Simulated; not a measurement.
# From contact to tunnelling in a linear Be-F chain

Wanted: the passage from contact to tunnelling in a linear Be-F chain.

Calculated with an electronic-structure code; DFT PBE, plane waves, PAW; relaxation of a chain's period, in the first sound run; inputs show where later runs differ.

## 1. The structure

The cell holds 2 atoms: 1 Be and 1 F. Its edges and angles: a = 7.500 Å, b = 7.500 Å, c = 2.968 Å, α = 90.0°, β = 90.0°, γ = 90.0°. Vacuum lies along a and b. The structure's axis is c.

Structure file:

```cif
data_structure
_symmetry_space_group_name_H-M 'P 1'
_symmetry_Int_Tables_number 1
_cell_length_a 7.5000
_cell_length_b 7.5000
_cell_length_c 2.9682
_cell_angle_alpha 90.000
_cell_angle_beta 90.000
_cell_angle_gamma 90.000
_cell_volume 166.96
loop_
_atom_site_label
_atom_site_type_symbol
_atom_site_fract_x
_atom_site_fract_y
_atom_site_fract_z
_atom_site_occupancy
Be1 Be 0.50000 0.50000 0.00000 1
F2 F 0.50000 0.50000 0.50000 1
```

## 2. The relaxed wire

Band widths follow the bond lengths, so the chain is relaxed first. The atoms and the third cell vector are free; the box across stays fixed as vacuum. Moments are seeded so that a magnetic state can form if it lies lower. A Fermi-Dirac smearing is set since the result may be a metal. The pressure printed is a third of the stress's trace over the whole box, vacuum included; only the stress along the axis is relaxed.

input.yaml

```yaml
crystal:
  lattice:
    - [7.5, 0.0, 0.0]
    - [0.0, 7.5, 0.0]
    - [0.0, 0.0, 2.9682]
  atoms:
    - { symbol: Be, position: [0.5, 0.5, 0.0], spin: 0.5 }
    - { symbol: F, position: [0.5, 0.5, 0.5] }
magnetization:
  spin_polarized: true
kpoints:
  mp_grid: { grid: [1, 1, 27] }
scf:
  occupations: { method: fermi_dirac, width: 0.05 }
hamiltonian:
  xc: pbe
relax:
  cell: { fix: [a, b, alpha, beta, gamma] }
  max_steps: 60
```

On the command line:

```bash
> dft run input.yaml --threads 4 --pin off --max-ram 8192MiB --backend cpu --events-out ev --progress --plain --runs-dir out
```

Numbers of over 12 decimals in the logs are rounded to 6 here.

Output:

```text
Engine: dft, aarch64-unknown-linux-gnu
Pseudopotentials: kind: paw
Pseudopotential: Be, paw, valence charge 2, recommended cutoff 420 eV (normal), Be.paw
Pseudopotential: F, paw, valence charge 7, recommended cutoff 420 eV (normal), F.paw
Functional definition: PBE
  parameter kappa = 0.804
  parameter beta = 0.066725
  exchange = pbe_x(kappa = kappa, mu = beta*pi^2/3)
  correlation = pbe_c(beta = beta)
Crystal: 2 atoms, lattice volume = 166.961 Å³
Basis set: ecut = 420 eV, 3265 PW (Γ), exchange–correlation on 108×108×40 points (8 copies of the dense FFT grid, shifted against one another)
Bands: 9, of which v1, the nominal top of the filled ones, is band 5 counted from 1 (4 counted from 0)
Symmetry: 16 space group operations
Space group: P4/mmm (ITA 123), of the structure as read, at distance tolerance 5.5e-5 Å
Magnetic group: BNS 123.339 (UNI 999), of the structure as read, at distance tolerance 5.5e-5 Å
k-points: 14 of 27
Non-local potential: Be, projectors of the file, l = 0: 2, l = 1: 2, l = 2: 1
Non-local potential: F, projectors of the file, l = 0: 2, l = 1: 2, l = 2: 1
PAW form: soft (Blöchl's): semilocal exchange-correlation on the pseudo side does not see the compensation charge
PAW one-centre angular grid: Be, 110 points (default); XC on 64 Gauss nodes
PAW one-centre angular grid: F, 110 points (default); XC on 64 Gauss nodes
Initial density: superposition of atomic densities (neutral atoms: chi_scale 0, normalization atom)
Starting moments: Σ|m| = 0.5 μB on 1 of 2 sites
Initial wavefunctions: pseudopotential atomic-orbital guess
Functional: x = pbe(κ = 0.804, μ = 0.219515), c = pbe(β = 0.066725)
SCF iter   1: F=—  HF=-900.475635 eV  |F-HF|=—  |Δ(HF+E_count)|=         —  Δρ=1.90e-2 (↑1.80e-2 ↓1.90e-2)  dr2=1.84e0  dr2_m=1.57e-2  M=0.108 μB ∫|m|=0.126 μB  β_m=0.30  ethr=3.10e-3  ⟨swp⟩=5.6  Hψ=1916  notcnv=0
preconditioner: auto → none  [metal: Δε(μ)=0.189 eV  Ē_g=3.532 eV  σ=0.050 eV  W_gap=0.50  n_scr=12 (ndim 8)  ℏωp=2.9 eV  f_vac=0.660  D(μ)=0.47/eV (n_scr^D=0)  sad-step TF]
SCF iter   2: F=—  HF=-900.036202 eV  |F-HF|=—  |Δ(HF+E_count)|=   4.39e-1  Δρ=7.82e-3 (↑7.40e-3 ↓7.82e-3)  dr2=3.71e-1  dr2_m=8.66e-3  M=0.087 μB ∫|m|=0.105 μB  β_m=0.30  ethr=3.10e-3  ⟨swp⟩=2.1  Hψ=706  notcnv=0  defer=2
SCF iter   3: F=—  HF=-899.972862 eV  |F-HF|=—  |Δ(HF+E_count)|=   6.33e-2  Δρ=4.57e-3 (↑4.57e-3 ↓4.32e-3)  dr2=6.08e-2  dr2_m=4.76e-3  M=0.064 μB ∫|m|=0.082 μB  β_m=0.30  ethr=3.10e-3  ⟨swp⟩=2.2  Hψ=461  notcnv=0  defer=2
SCF iter   4: F=—  HF=-899.980467 eV  |F-HF|=—  |Δ(HF+E_count)|=   7.61e-3  Δρ=1.42e-3 (↑1.42e-3 ↓1.39e-3)  dr2=1.47e-3  dr2_m=2.35e-3  M=0.046 μB ∫|m|=0.060 μB  β_m=0.30  ethr=6.76e-4  ⟨swp⟩=3.0  Hψ=480  notcnv=0  defer=4
SCF iter   5: F=—  HF=-899.983754 eV  |F-HF|=—  |Δ(HF+E_count)|=   3.29e-3  Δρ=9.81e-4 (↑9.81e-4 ↓9.12e-4)  dr2=1.54e-4  dr2_m=1.30e-3  M=0.038 μB ∫|m|=0.049 μB  β_m=0.30  ethr=1.64e-5  ⟨swp⟩=2.3  Hψ=384  notcnv=0  defer=4
SCF iter   6: F=—  HF=-899.985845 eV  |F-HF|=—  |Δ(HF+E_count)|=   2.09e-3  Δρ=7.03e-4 (↑6.81e-4 ↓7.03e-4)  dr2=1.39e-5  dr2_m=7.31e-4  M=0.032 μB ∫|m|=0.041 μB  β_m=0.30  ethr=1.71e-6  ⟨swp⟩=2.0  Hψ=350  notcnv=0  defer=4
SCF iter   7: F=—  HF=-899.987061 eV  |F-HF|=—  |Δ(HF+E_count)|=   1.22e-3  Δρ=5.33e-4 (↑5.26e-4 ↓5.33e-4)  dr2=8.44e-7  dr2_m=4.28e-4  M=0.027 μB ∫|m|=0.034 μB  β_m=0.30  ethr=1.54e-7  ⟨swp⟩=2.0  Hψ=381  notcnv=0  defer=4
Mixer restart at iter 7: flushing history
spin-set hold released at iteration 7 (site moments contracting): the magnetisation degrees of freedom join the quasi-Newton model from the next iteration; the mixer history was flushed
SCF iter   8: F=—  HF=-899.987808 eV  |F-HF|=—  |Δ(HF+E_count)|=   7.47e-4  Δρ=4.13e-4 (↑4.09e-4 ↓4.13e-4)  dr2=3.67e-7  dr2_m=2.58e-4  M=0.023 μB ∫|m|=0.028 μB  β_m=0.64  ethr=9.38e-9  ⟨swp⟩=3.0  Hψ=454  notcnv=0  defer=4
SCF iter   9: F=—  HF=-899.989097 eV  |F-HF|=—  |Δ(HF+E_count)|=   1.29e-3  Δρ=6.85e-5 (↑6.85e-5 ↓6.75e-5)  dr2=4.82e-9  dr2_m=7.08e-6  M=0.005 μB ∫|m|=0.005 μB  β_m=0.82  ethr=4.07e-9  ⟨swp⟩=3.8  Hψ=534  notcnv=0  defer=4
SCF iter  10: F=—  HF=-899.989098 eV  |F-HF|=—  |Δ(HF+E_count)|=   5.91e-7  Δρ=1.24e-5 (↑1.24e-5 ↓7.73e-6)  dr2=9.59e-8  dr2_m=1.29e-7  M=0.001 μB ∫|m|=0.001 μB  β_m=0.91  ethr=5.36e-11  ⟨swp⟩=5.6  Hψ=848  notcnv=0
SCF iter  11: F=—  HF=-899.989099 eV  |F-HF|=—  |Δ(HF+E_count)|=   9.94e-7  Δρ=9.73e-6 (↑5.48e-6 ↓9.73e-6)  dr2=1.92e-7  dr2_m=2.10e-8  M=0.000 μB ∫|m|=0.000 μB  β_m=0.80  ethr=5.36e-11  ⟨swp⟩=4.5  Hψ=735  notcnv=0
SCF iter  12: F=—  HF=-899.989099 eV  |F-HF|=—  |Δ(HF+E_count)|=   3.38e-8  Δρ=5.35e-6 (↑5.35e-6 ↓2.34e-6)  dr2=4.12e-8  dr2_m=1.10e-8  M=0.000 μB ∫|m|=0.000 μB  β_m=0.75  ethr=5.36e-11  ⟨swp⟩=1.5  Hψ=948  notcnv=0
SCF iter  13: F=—  HF=-899.989099 eV  |F-HF|=—  |Δ(HF+E_count)|=   5.63e-8  Δρ=1.82e-6 (↑1.82e-6 ↓9.39e-7)  dr2=2.91e-9  dr2_m=2.17e-9  M=0.000 μB ∫|m|=0.000 μB  β_m=0.78  ethr=5.36e-11  ⟨swp⟩=3.4  Hψ=632  notcnv=0
SCF iter  14: F=—  HF=-899.989099 eV  |F-HF|=—  |Δ(HF+E_count)|=   1.56e-8  Δρ=3.94e-7 (↑3.94e-7 ↓2.25e-7)  dr2=1.15e-10  dr2_m=1.18e-10  M=0.000 μB ∫|m|=0.000 μB  β_m=0.89  ethr=3.23e-11  ⟨swp⟩=3.4  Hψ=603  notcnv=0
SCF iter  15: F=-899.989099 eV  HF=-899.989099 eV  |F-HF|=3.74e-11  |Δ(HF+E_count)|=   1.24e-9  Δρ=3.19e-8 (↑3.19e-8 ↓2.04e-8)  dr2=6.09e-13  dr2_m=8.72e-13  M=0.000 μB ∫|m|=0.000 μB  ethr=1.28e-12  ⟨swp⟩=2.5  Hψ=506  notcnv=0
WARN: the starting moments were not kept: the SCF closed with an absolute magnetisation of 2.0e-6 μB, where they sum to 0.5 μB in size (1 site). That is at most 0.1 of that sum. Measured as dr2_m measures the in/out step, that magnetisation stands 3.7e-13 eV from none, at or under the dr2_threshold of 1.0e-7 eV: it is no larger than a step whose dr2_m would equal this threshold. The system may hold no moment; this SC [...]
SCF 1 converged in 15 iterations: F = -899.989099 eV  dr2 = 6.09e-13
  greatest PAW one-centre occupation: 0.939 electrons in one spin orbital (limit 2), on the F atom at site 1 (counted from 0), in its partial waves of l = 0
relax step   1: F+E_penalty+E_count = -899.98909908 eV  Δ(F+E_penalty+E_count) = +0.000e0 eV  max|allowed force component| = 2.524e-29 eV/Å  Δτ_max = 0.0000 Å  P = +0.654 GPa  Ω = 166.961 Å³  fix = [a, b, alpha, beta, gamma]  reactions: a -0.358, b -0.358 GPa  (15 SCF iters, dr2 threshold 1.00e-7 eV, accepted)
Crystal: 2 atoms, lattice volume = 168.864 Å³
Basis set: ecut = 420 eV, 3299 PW (Γ), exchange–correlation on 108×108×40 points (8 copies of the dense FFT grid, shifted against one another)
[...]
the starting moments were not kept: the SCF closed with an absolute magnetisation of 4.5e-6 μB, where they sum to 0.5 μB in size (1 site). That is at most 0.1 of that sum. Measured as dr2_m measures the in/out step, that magnetisation stands 1.9e-12 eV from none, at or under the dr2_threshold of 2.0e-7 eV: it is no larger than a step whose dr2_m would equal this threshold.
SCF 3 converged in 8 iterations: F = -900.038332 eV  dr2 = 2.51e-13
  greatest PAW one-centre occupation: 0.938 electrons in one spin orbital (limit 2), on the F atom at site 1 (counted from 0), in its partial waves of l = 0
relax step   3: F+E_penalty+E_count = -900.03833226 eV  Δ(F+E_penalty+E_count) = -2.326e-2 eV  max|allowed force component| = 2.958e-30 eV/Å  Δτ_max = 0.0000 Å  P = -0.146 GPa  Ω = 172.785 Å³  energy of the carried Pulay correction = -1.719e-3 eV  fix = [a, b, alpha, beta, gamma]  reactions: a -0.339, b -0.339 GPa  (8 SCF iters, dr2 threshold 2.00e-7 eV, accepted)
[...]
relax step   4: F+E_penalty+E_count = -900.03865054 eV  Δ(F+E_penalty+E_count) = -3.183e-4 eV  max|allowed force component| = 4.102e-29 eV/Å  Δτ_max = 0.0000 Å  P = -0.221 GPa  Ω = 173.426 Å³  energy of the carried Pulay correction = -1.902e-3 eV  fix = [a, b, alpha, beta, gamma]  reactions: a -0.338, b -0.338 GPa  (7 SCF iters, dr2 threshold 1.44e-7 eV, accepted)
[...]
relax step   5: F+E_penalty+E_count = -900.04194132 eV  Δ(F+E_penalty+E_count) = -3.291e-3 eV  max|allowed force component| = 2.860e-29 eV/Å  Δτ_max = 0.0000 Å  P = -0.177 GPa  Ω = 173.426 Å³  fix = [a, b, alpha, beta, gamma]  reactions: a -0.312, b -0.312 GPa  stress off target by 9.08e-2 GPa on what of the cell is left free  SCF on the basis re-selected at this cell (its energy is not comparable with the rows above)  (9 SCF iters)
[...]
relax step   6: F+E_penalty+E_count = -900.04193719 eV  Δ(F+E_penalty+E_count) = +4.132e-6 eV  max|allowed force component| = 5.029e-29 eV/Å  Δτ_max = 0.0000 Å  P = -0.204 GPa  Ω = 173.675 Å³  energy of the carried Pulay correction = -7.973e-5 eV  fix = [a, b, alpha, beta, gamma]  reactions: a -0.310, b -0.310 GPa  (6 SCF iters, dr2 threshold 2.06e-8 eV, accepted)
iter 1 solved again at ethr=3.01e-6 eV; its pass at ethr=3.10e-3 eV (dr2=2.71e-4 eV) is discarded
SCF iter   1: F=—  HF=-900.041580 eV  |F-HF|=—  |Δ(HF+E_count)|=         —  Δρ=7.25e-6 (↑7.24e-6 ↓7.25e-6)  dr2=6.67e-8  dr2_m=2.45e-12  M=-0.000 μB ∫|m|=0.000 μB  β_m=0.30  ethr=3.01e-6  ⟨swp⟩=1.9  Hψ=2540  notcnv=0
eigensolver tolerance schedule: the retry pair's looser diagonalisation over-reported the residual by 4060.81 of it (diagonalisation noise at an unbounded share of the residual, at the tolerance the schedule requests for it); recorded, not acted on — ethr = c·dr2/N_el stays at c = 1.0e-1
preconditioner: auto → none  [insulator: Δε(μ)=0.304 eV  Ē_g=10.432 eV  σ=0.050 eV  W_gap=0.74  n_scr=8 (ndim 8)  ℏωp=6.3 eV  f_vac=0.583  D(μ)=0.59/eV (n_scr^D=0)  ε∞_Penn≈1.4]
SCF iter   2: F=—  HF=-900.041746 eV  |F-HF|=—  |Δ(HF+E_count)|=   1.66e-4  Δρ=4.99e-6 (↑4.99e-6 ↓4.99e-6)  dr2=1.29e-8  dr2_m=1.44e-12  M=-0.000 μB ∫|m|=0.000 μB  β_m=0.35  ethr=7.41e-10  ⟨swp⟩=3.1  Hψ=426  notcnv=0
SCF iter   3: F=—  HF=-900.041876 eV  |F-HF|=—  |Δ(HF+E_count)|=   1.30e-4  Δρ=3.08e-6 (↑3.08e-6 ↓3.08e-6)  dr2=9.72e-9  dr2_m=7.69e-13  M=-0.000 μB ∫|m|=0.000 μB  β_m=0.62  ethr=1.43e-10  ⟨swp⟩=3.3  Hψ=364  notcnv=0
SCF iter   4: F=—  HF=-900.041995 eV  |F-HF|=—  |Δ(HF+E_count)|=   1.19e-4  Δρ=1.03e-6 (↑1.03e-6 ↓1.03e-6)  dr2=3.29e-9  dr2_m=1.90e-13  M=-0.000 μB ∫|m|=0.000 μB  β_m=0.81  ethr=1.08e-10  ⟨swp⟩=3.2  Hψ=418  notcnv=0
SCF iter   5: F=—  HF=-900.042016 eV  |F-HF|=—  |Δ(HF+E_count)|=   2.04e-5  Δρ=5.49e-7 (↑5.49e-7 ↓5.43e-7)  dr2=1.25e-9  dr2_m=4.33e-14  M=-0.000 μB ∫|m|=0.000 μB  β_m=0.74  ethr=3.66e-11  ⟨swp⟩=3.0  Hψ=392  notcnv=0
SCF iter   6: F=—  HF=-900.042015 eV  |F-HF|=—  |Δ(HF+E_count)|=   2.66e-7  Δρ=2.71e-7 (↑2.70e-7 ↓2.71e-7)  dr2=8.80e-10  dr2_m=1.25e-14  M=-0.000 μB ∫|m|=0.000 μB  β_m=0.55  ethr=1.39e-11  ⟨swp⟩=2.6  Hψ=384  notcnv=0
SCF iter   7: F=—  HF=-900.042015 eV  |F-HF|=—  |Δ(HF+E_count)|=   5.32e-8  Δρ=1.07e-7 (↑1.07e-7 ↓1.04e-7)  dr2=2.82e-10  dr2_m=7.60e-15  M=-0.000 μB ∫|m|=0.000 μB  β_m=0.78  ethr=9.78e-12  ⟨swp⟩=2.6  Hψ=366  notcnv=0
SCF iter   8: F=-900.042015 eV  HF=-900.042015 eV  |F-HF|=6.18e-10  |Δ(HF+E_count)|=   1.57e-8  Δρ=4.32e-8 (↑4.32e-8 ↓4.28e-8)  dr2=9.94e-12  dr2_m=7.21e-16  M=-0.000 μB ∫|m|=0.000 μB  ethr=1.00e-12  ⟨swp⟩=3.9  Hψ=1016  notcnv=0
the starting moments were not kept: the SCF closed with an absolute magnetisation of 6.6e-8 μB, where they sum to 0.5 μB in size (1 site). That is at most 0.1 of that sum. Measured as dr2_m measures the in/out step, that magnetisation stands 3.8e-16 eV from none, at or under the dr2_threshold of 2.0e-11 eV: it is no larger than a step whose dr2_m would equal this threshold.
SCF 7 converged in 8 iterations: F = -900.042015 eV  dr2 = 9.94e-12
relax step   7: F+E_penalty+E_count = -900.04201539 eV  Δ(F+E_penalty+E_count) = -7.821e-5 eV  max|allowed force component| = 2.189e-29 eV/Å  Δτ_max = 0.0000 Å  P = -0.204 GPa  Ω = 173.675 Å³  fix = [a, b, alpha, beta, gamma]  reactions: a -0.310, b -0.310 GPa  stress off target by 8.04e-3 GPa on what of the cell is left free  SCF on the basis re-selected at this cell (its energy is not comparable with the rows above)  (8 SCF iters)
basis re-selected at this cell: Δ(F+E_penalty+E_count) = -7.821e-5 eV, ΔP = +0.000 GPa vs the last step (what re-selecting the basis moved, of the pressure what is left beyond the Pulay correction that the steps carried, after the strain that the cell walked since its last selection, with what the two solves' SCF thresholds leave and, on support functions, any second-order correction that the steps lacked; it is no m [...]
SCF converged after 8 iterations
Magnetization: -0.0000 μB (4.5000 up, 4.5000 down)
Absolute magnetization: 0.0000 μB (∫|ρ↑−ρ↓|, with the PAW one-centre terms)
Spin contamination: 0.0000 ħ² per cell (⟨S²⟩ above its minimum at these occupations)
Per-site moments (μB) at R_I (Å): [(-4.950476124761813e-9, 0.636808), (4.969592696652006e-10, 0.636808)]
Free energy (F): -900.042015 eV
Harris-Foulkes:  -900.042015 eV  (|F-HF|=6.18e-10)
Internal energy: -900.037477 eV  (E = F + TS)
E sigma→0 (E₀):  -900.039746 eV
Entropy (-TS):   -0.004538 eV (-2.269 meV/atom)
Fermi energy:    -1.853541 eV
--- Per-component energies (eV) ---
  E_band       = -136.607727
  E_kinetic    = 221.200913
  E_local      = -1391.456768  (includes V_loc(G=0)·N_el)
  E_nonlocal   = 77.902907
  E_hartree    = 570.653206
  E_xc         = -95.772975
  E_vxc        = -118.036540  (∫ρ·V_xc dr)
  E_paw        = -260.003656  (= ΣΔE_a)
  E_vpaw       = -67.526679  (= ΣTr[D̂ρ^β])
  E_aug_tail   = 0.002054  (compensation charges beyond the density's cutoff)
  E_ewald      = -22.563157
  E_smearing   = -0.004538  (= −TS)
  E_closure    = 0.000000  (closes the sum)
  Σ components = -900.042015   (vs F -900.042015, Δ=0.00e0)
--- Forces (eV/Å), atoms counted from 1 ---
  atom   1  Be     0.00000000    -0.00000000     0.00000000
  atom   2  F      0.00000000    -0.00000000     0.00000000
  max |Σ_I F_I| component: 4.46e-29 eV/Å
--- Stress (GPa, compression-positive) ---
       -0.309786       0.000000       0.000000
        0.000000      -0.309786       0.000000
        0.000000       0.000000       0.008036
  P = ⅓ Tr σ = -0.2038 GPa (-2.038 kbar)
--- Relaxed structure (5 steps of the walk, 5 accepted, 2 SCFs on fresh bases) ---
  F+E_penalty+E_count = -900.04201539 eV   max|allowed force component| = 2.189e-29 eV/Å   (the final SCF, on the basis selected at the relaxed cell)
  cell:  # Å, volume = 173.6750 Å³
    - [7.5, 0.0, 0.0]
    - [0.0, 7.5, 0.0]
    - [0.0, 0.0, 3.087555]
  atoms:
    - { symbol: Be, position: [0.5, 0.5, 0.0] }
    - { symbol: F, position: [0.5, 0.5, 0.5] }
```

It took 7.3 s on 4 threads of Arm Neoverse V1, shared host; peak memory 0.4 GiB.

Step by step:

```
step  energy less that of the first step (eV)  largest force component (eV/Å)  pressure (GPa)  volume (Å³)
   1                                   0.0000                          0.0000            0.65       166.96
   2                                  -0.0260                          0.0000            0.37       168.86
   3                                  -0.0492                          0.0000           -0.15       172.78
   4                                  -0.0496                          0.0000           -0.22       173.43
  5*                                  -0.0528                          0.0000           -0.18       173.43
   6                                  -0.0528                          0.0000           -0.20       173.67
  7*                                  -0.0529                          0.0000           -0.20       173.67
```

Relaxation steps marked * repeat the geometry before them on a plane-wave basis chosen anew for their cell, so energy and pressure can jump there.

The run keeps the 16 symmetry operations that it works with, so distortions that break them were not tested.

```
cell as run  before  after  change
      c (Å)   2.968  3.088  +4.0 %
```

Final coordinates:

```
Be F
1.0
     7.50000    0.00000    0.00000
     0.00000    7.50000    0.00000
     0.00000    0.00000    3.08756
Be F
1 1
Cartesian
  3.7500 3.7500 0.0000
  3.7500 3.7500 1.5438
```

Numbers from this step:

```
energy at zero smearing    : -900.0397 eV
cell length along the wire : 3.088 Å
```

The cell's length comes to 3.088 Å with no moment.

(Continued in part 2 of 5.)

[Logs are printed without paths, hosts, clocks, repeated set-up lines and the standing remarks that a program may print on its own settings, such as how far it seeks lower states.]

[Hosts, paths, dates, database ids (printed as entryN), source tags and the programs' standing remarks are cut or masked in the printed files.]
